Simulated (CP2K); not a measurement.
# NEXAFS of succinimide from linear-response TDDFT, part 2 of 2

Wanted: line positions and strengths at the O K edge of succinimide.

CP2K 2026.2; core excitations of succinimide by linear-response TDDFT with core-valence separation.

So far. Step 4 (GW2X correction, O K edge): Against PBEh(45%) in aug-cc-pVDZ, the leading line moves by +4.83 eV, to 532.12 eV. Step 5 (Another functional, O K edge): Against PBEh(45%) in aug-cc-pVDZ, the leading line moves by -7.85 eV, to 519.44 eV; the strength of O1's goes from 0.0388 to 0.0313. The next line of O1 over the strength cut lies 3.44 eV higher, against 4.69.

**6. GW2X on another functional, O K edge**

Level of this step: core excitations by linear-response TDDFT with core-valence separation, all-electron GAPW, PBE0, GW2X correction of the core level (CP2K).

Changed: functional from PBEh(45%) to PBE0 and GW2X switched on. The orbitals of the earlier run with this functional and basis are copied in, so most of the SCF is skipped.

Contents of run.inp:

```
&GLOBAL
  PROJECT mol
  RUN_TYPE ENERGY
  PRINT_LEVEL LOW
  PREFERRED_DIAG_LIBRARY SCALAPACK
&END GLOBAL
&FORCE_EVAL
  &DFT
    BASIS_SET_FILE_NAME EMSL_BASIS_SETS
    POTENTIAL_FILE_NAME POTENTIAL
    AUTO_BASIS RI_XAS MEDIUM
    CHARGE 0
    &MGRID
      CUTOFF 300
      REL_CUTOFF 50
      NGRIDS 5
    &END MGRID
    &QS
      METHOD GAPW
    &END QS
    &POISSON
      PERIODIC NONE
      PSOLVER WAVELET
    &END POISSON
    &SCF
      SCF_GUESS RESTART
      EPS_SCF 1.0E-07
      MAX_SCF 60
    &END SCF
    &XC
      &XC_FUNCTIONAL
        &HYB_GGA_XC_PBEH
        &END HYB_GGA_XC_PBEH
      &END XC_FUNCTIONAL
      &HF
        FRACTION 0.25
        &MEMORY
          MAX_MEMORY 6000
        &END MEMORY
      &END HF
    &END XC
    &XAS_TDP
      &DONOR_STATES
        DEFINE_EXCITED BY_INDEX
        ATOM_LIST 1
        STATE_TYPES 1s
        N_SEARCH 7
        LOCALIZE
      &END DONOR_STATES
      TAMM_DANCOFF T
      N_EXCITED 30
      GRID O 150 200
      &KERNEL
        RI_REGION 3
        &XC_FUNCTIONAL
          &HYB_GGA_XC_PBEH
          &END HYB_GGA_XC_PBEH
        &END XC_FUNCTIONAL
        &EXACT_EXCHANGE
          FRACTION 0.25
        &END EXACT_EXCHANGE
      &END KERNEL
      &GW2X
      &END GW2X
    &END XAS_TDP
    &LOCALIZE
    &END LOCALIZE
  &END DFT
  &SUBSYS
    &CELL
      ABC 13 13 13
      PERIODIC NONE
    &END CELL
    &TOPOLOGY
      &CENTER_COORDINATES
      &END CENTER_COORDINATES
    &END TOPOLOGY
    &COORD
      O     2.404292    0.432335    0.695895
      C     1.240514    0.267486    0.373675
      C     0.565274   -0.997276   -0.150823
      C    -0.902342   -0.609526   -0.390511
      C    -1.004743    0.862573    0.006108
      O    -1.979351    1.593951   -0.020965
      N     0.262474    1.259054    0.428292
      H     0.694950   -1.792940    0.593934
      H     1.090014   -1.324375   -1.057674
      H    -1.613985   -1.183957    0.215856
      H    -1.220323   -0.713757   -1.435758
      H     0.463225    2.206434    0.741970
    &END COORD
    &KIND O
      BASIS_SET aug-cc-pVDZ
      POTENTIAL ALL
    &END KIND
    &KIND C
      BASIS_SET aug-cc-pVDZ
      POTENTIAL ALL
    &END KIND
    &KIND N
      BASIS_SET aug-cc-pVDZ
      POTENTIAL ALL
    &END KIND
    &KIND H
      BASIS_SET aug-cc-pVDZ
      POTENTIAL ALL
    &END KIND
  &END SUBSYS
&END FORCE_EVAL
```

On the command line:

```sh
> OMP_NUM_THREADS=4 cp2k.psmp -i run.inp -o run.out
```

Numbers of over 12 decimals in the logs are rounded to 6 here.

What it wrote:

```text
 [... SCF ...]
 Total energy:                                              -360.327429
 [...]
  # Start of calculations for donor state of type 1s for atom   1 of kind O
    The following localized MO(s) have been associated with the donor state(s)
    based on the overlap with the components of a minimal STO basis:
                                             Spin   MO index     overlap(sum)
                                                1          1          0.99451
[...]
4                        0.000170
      Final GW2X shift for this donor MO (eV):  14.572686
    Calculations done:
    First singlet XAS excitation energy (eV):                534.016036
    Ionization potentials for XPS (GW2X):                    537.748948
  !===========================================================================!
  !     End of TDDFPT driven X-rays absorption spectroscopy calculations      !
  !===========================================================================!
 ENERGY| Total FORCE_EVAL ( QS ) energy [hartree]           -358.614100
```

It took 16 s on 4 threads of Arm Neoverse V2, shared host; peak memory 2.4 GiB; 47 s of CPU time.

The closing ENERGY line (-358.614 Ha) differs from the SCF total energy (-360.327 Ha); it is printed after the GW2X step and isn't used here.

Against PBEh(45%) in aug-cc-pVDZ, the leading line moves by +6.73 eV, to 534.02 eV. The next line of O1 over the strength cut lies 3.44 eV higher, against 4.69.

```
atom  GW2X shift (eV)  core ionisation energy (eV)  leading line (eV)  term value (eV)
  O1            14.57                       537.75             534.02             3.73
```

**7. Another basis, O K edge**

Changed: basis from aug-cc-pVDZ to 6-311G**.

Contents of run.inp:

```
&GLOBAL
  PROJECT mol
  RUN_TYPE ENERGY
  PRINT_LEVEL LOW
  PREFERRED_DIAG_LIBRARY SCALAPACK
&END GLOBAL
&FORCE_EVAL
  &DFT
    BASIS_SET_FILE_NAME EMSL_BASIS_SETS
    POTENTIAL_FILE_NAME POTENTIAL
    AUTO_BASIS RI_XAS MEDIUM
    CHARGE 0
    &MGRID
      CUTOFF 300
      REL_CUTOFF 50
      NGRIDS 5
    &END MGRID
    &QS
      METHOD GAPW
    &END QS
    &POISSON
      PERIODIC NONE
      PSOLVER WAVELET
    &END POISSON
    &SCF
      SCF_GUESS ATOMIC
      EPS_SCF 1.0E-07
      MAX_SCF 60
    &END SCF
    &XC
      &XC_FUNCTIONAL
        &HYB_GGA_XC_PBEH
          _BETA 0.45
        &END HYB_GGA_XC_PBEH
      &END XC_FUNCTIONAL
      &HF
        FRACTION 0.45
        &MEMORY
          MAX_MEMORY 6000
        &END MEMORY
      &END HF
    &END XC
    &XAS_TDP
      &DONOR_STATES
        DEFINE_EXCITED BY_INDEX
        ATOM_LIST 1
        STATE_TYPES 1s
        N_SEARCH 7
        LOCALIZE
      &END DONOR_STATES
      TAMM_DANCOFF T
      N_EXCITED 30
      GRID O 150 200
      &KERNEL
        RI_REGION 3
        &XC_FUNCTIONAL
          &HYB_GGA_XC_PBEH
            _BETA 0.45
          &END HYB_GGA_XC_PBEH
        &END XC_FUNCTIONAL
        &EXACT_EXCHANGE
          FRACTION 0.45
        &END EXACT_EXCHANGE
      &END KERNEL
    &END XAS_TDP
    &LOCALIZE
    &END LOCALIZE
  &END DFT
  &SUBSYS
    &CELL
      ABC 13 13 13
      PERIODIC NONE
    &END CELL
    &TOPOLOGY
      &CENTER_COORDINATES
      &END CENTER_COORDINATES
    &END TOPOLOGY
    &COORD
      O     2.404292    0.432335    0.695895
      C     1.240514    0.267486    0.373675
      C     0.565274   -0.997276   -0.150823
      C    -0.902342   -0.609526   -0.390511
      C    -1.004743    0.862573    0.006108
      O    -1.979351    1.593951   -0.020965
      N     0.262474    1.259054    0.428292
      H     0.694950   -1.792940    0.593934
      H     1.090014   -1.324375   -1.057674
      H    -1.613985   -1.183957    0.215856
      H    -1.220323   -0.713757   -1.435758
      H     0.463225    2.206434    0.741970
    &END COORD
    &KIND O
      BASIS_SET 6-311G**
      POTENTIAL ALL
    &END KIND
    &KIND C
      BASIS_SET 6-311G**
      POTENTIAL ALL
    &END KIND
    &KIND N
      BASIS_SET 6-311G**
      POTENTIAL ALL
    &END KIND
    &KIND H
      BASIS_SET 6-311G**
      POTENTIAL ALL
    &END KIND
  &END SUBSYS
&END FORCE_EVAL
```

What it wrote:

```text
 [... SCF ...]
 Total energy:                                              -360.376635
 [...]
  # Start of calculations for donor state of type 1s for atom   1 of kind O
    The following localized MO(s) have been associated with the donor state(s)
    based on the overlap with the components of a minimal STO basis:
                                             Spin   MO index     overlap(sum)
                                                1          1          0.99909
    The next best overlap for spin 1 is 0.00000 for MO with index    1
    Mulliken population analysis retricted to the associated MO(s) yields:
                                                  Spin  MO index     charge
                                                     1         1      1.000
    Calculations done:
    First singlet XAS excitation energy (eV):                526.639929
  !===========================================================================!
  !     End of TDDFPT driven X-rays absorption spectroscopy calculations      !
  !===========================================================================!
 ENERGY| Total FORCE_EVAL ( QS ) energy [hartree]           -360.376635
```

Run time: 30 s. Hardware: 4 threads; peak memory 1.6 GiB; 68 s of CPU time.

Against PBEh(45%) in aug-cc-pVDZ, the leading line moves by -0.65 eV, to 526.64 eV; the strength of O1's goes from 0.0388 to 0.0410. The next line of O1 over the strength cut lies 6.13 eV higher, against 4.69.

| atom | energy (eV) | states | strength, one atom |
| --- | --- | --- | --- |
| O1 (bonded to C), 2 alike | 526.64 | 1 | 0.0410 |
|  | 532.77 | 1 | 0.0017 |
|  | 533.31 | 1 | 0.0065 |
|  | 533.45 | 1 | 0.0015 |

**8. Another input, O K edge**

In this try the input is made faulty on purpose, to show what that does.

Contents of run.inp:

```
&GLOBAL
  PROJECT mol
  RUN_TYPE ENERGY
  PRINT_LEVEL LOW
  PREFERRED_DIAG_LIBRARY SCALAPACK
&END GLOBAL
&FORCE_EVAL
  &DFT
    BASIS_SET_FILE_NAME EMSL_BASIS_SETS
    POTENTIAL_FILE_NAME POTENTIAL
    AUTO_BASIS RI_XAS MEDIUM
    CHARGE 0
    &MGRID
      CUTOFF 60
      REL_CUTOFF 50
      NGRIDS 5
    &END MGRID
    &QS
      METHOD GAPW
    &END QS
    &POISSON
      PERIODIC NONE
      PSOLVER WAVELET
    &END POISSON
    &SCF
      SCF_GUESS ATOMIC
      EPS_SCF 1.0E-07
      MAX_SCF 60
    &END SCF
    &XC
      &XC_FUNCTIONAL
        &HYB_GGA_XC_PBEH
          _BETA 0.45
        &END HYB_GGA_XC_PBEH
      &END XC_FUNCTIONAL
      &HF
        FRACTION 0.45
        &MEMORY
          MAX_MEMORY 6000
        &END MEMORY
      &END HF
    &END XC
    &XAS_TDP
      &DONOR_STATES
        DEFINE_EXCITED BY_INDEX
        ATOM_LIST 1
        STATE_TYPES 1s
        N_SEARCH 7
        LOCALIZE
      &END DONOR_STATES
      TAMM_DANCOFF T
      N_EXCITED 30
      GRID O 150 200
      &KERNEL
        RI_REGION 3
        &XC_FUNCTIONAL
          &HYB_GGA_XC_PBEH
            _BETA 0.45
          &END HYB_GGA_XC_PBEH
        &END XC_FUNCTIONAL
        &EXACT_EXCHANGE
          FRACTION 0.45
        &END EXACT_EXCHANGE
      &END KERNEL
    &END XAS_TDP
    &LOCALIZE
    &END LOCALIZE
  &END DFT
  &SUBSYS
    &CELL
      ABC 13 13 13
      PERIODIC NONE
    &END CELL
    &TOPOLOGY
      &CENTER_COORDINATES
      &END CENTER_COORDINATES
    &END TOPOLOGY
    &COORD
      O     2.404292    0.432335    0.695895
      C     1.240514    0.267486    0.373675
      C     0.565274   -0.997276   -0.150823
      C    -0.902342   -0.609526   -0.390511
      C    -1.004743    0.862573    0.006108
      O    -1.979351    1.593951   -0.020965
      N     0.262474    1.259054    0.428292
      H     0.694950   -1.792940    0.593934
      H     1.090014   -1.324375   -1.057674
      H    -1.613985   -1.183957    0.215856
      H    -1.220323   -0.713757   -1.435758
      H     0.463225    2.206434    0.741970
    &END COORD
    &KIND O
      BASIS_SET aug-cc-pVDZ
      POTENTIAL ALL
    &END KIND
    &KIND C
      BASIS_SET aug-cc-pVDZ
      POTENTIAL ALL
    &END KIND
    &KIND N
      BASIS_SET aug-cc-pVDZ
      POTENTIAL ALL
    &END KIND
    &KIND H
      BASIS_SET aug-cc-pVDZ
      POTENTIAL ALL
    &END KIND
  &END SUBSYS
&END FORCE_EVAL
```

What it wrote:

```text
 [... SCF ...]
 Total energy:                                              -357.330019
 [...]
  # Start of calculations for donor state of type 1s for atom   1 of kind O
    The following localized MO(s) have been associated with the donor state(s)
    based on the overlap with the components of a minimal STO basis:
                                             Spin   MO index     overlap(sum)
                                                1          1          0.99499
    The next best overlap for spin 1 is 0.00000 for MO with index    1
    Mulliken population analysis retricted to the associated MO(s) yields:
                                                  Spin  MO index     charge
                                                     1         1      0.995
    Calculations done:
    First singlet XAS excitation energy (eV):                540.433809
  !===========================================================================!
  !     End of TDDFPT driven X-rays absorption spectroscopy calculations      !
  !===========================================================================!
 ENERGY| Total FORCE_EVAL ( QS ) energy [hartree]           -357.330019
```

It took 27 s on 4 threads; peak memory 1.6 GiB; 90 s of CPU time.

The input has a fault: the plane-wave cutoff is far too low. Against PBEh(45%) in aug-cc-pVDZ, the leading line moves by +13.14 eV, to 540.43 eV. The next line of O1 over the strength cut lies 5.37 eV higher, against 4.69.

```
                     atom  energy (eV)  states  strength, one atom
O1 (bonded to C), 2 alike       540.43       1              0.0387
                                545.80       1              0.0022
                                547.32       2              0.0022
                                547.88       1              0.0070
```

**9. The O K edge level by level**

```
           level  exact exchange (%)  O1 (eV)
            PBE0                  25   519.44
       PBEh(45%)                  45   527.29
     PBE0 + GW2X                  25   534.02
PBEh(45%) + GW2X                  45   532.12
```

Leading lines.

**10. Results**

```
O 1s ionisation energy, PBEh(45%) + GW2X  : O1 537.88 eV
O K edge, leading lines, PBEh(45%) + GW2X : O1 532.12 eV
```

With GW2X the ionisation energy of O1 follows the functional less (537.75 and 537.88 eV) than the term value does (3.73 and 5.76 eV). At the O K edge the leading line of O1 moves from 519.4 eV (PBE0) to 527.3 eV (PBEh(45%)); with GW2X it lies at 534.0 eV (PBE0) and 532.1 eV (PBEh(45%)). Lines are vertical, at one geometry, with no vibrational structure. GW2X ionisation energies and lines can be off by 1 to 2 eV either way, and a good line position may hide errors that cancel. These values hold no scalar relativity, about 0.4 eV for O 1s. Rydberg lines, and the discretised continuum above threshold, depend on the basis and the box.

[Banner, clock and machine lines of the logs are left out without a mark of their own.]

[Logs are printed without paths, hosts, clocks, repeated set-up lines and the standing remarks that a program may print on its own settings, such as how far it seeks lower states.]

[Hosts, paths, dates, database ids (printed as entryN), source tags and the programs' standing remarks are cut or masked in the printed files.]
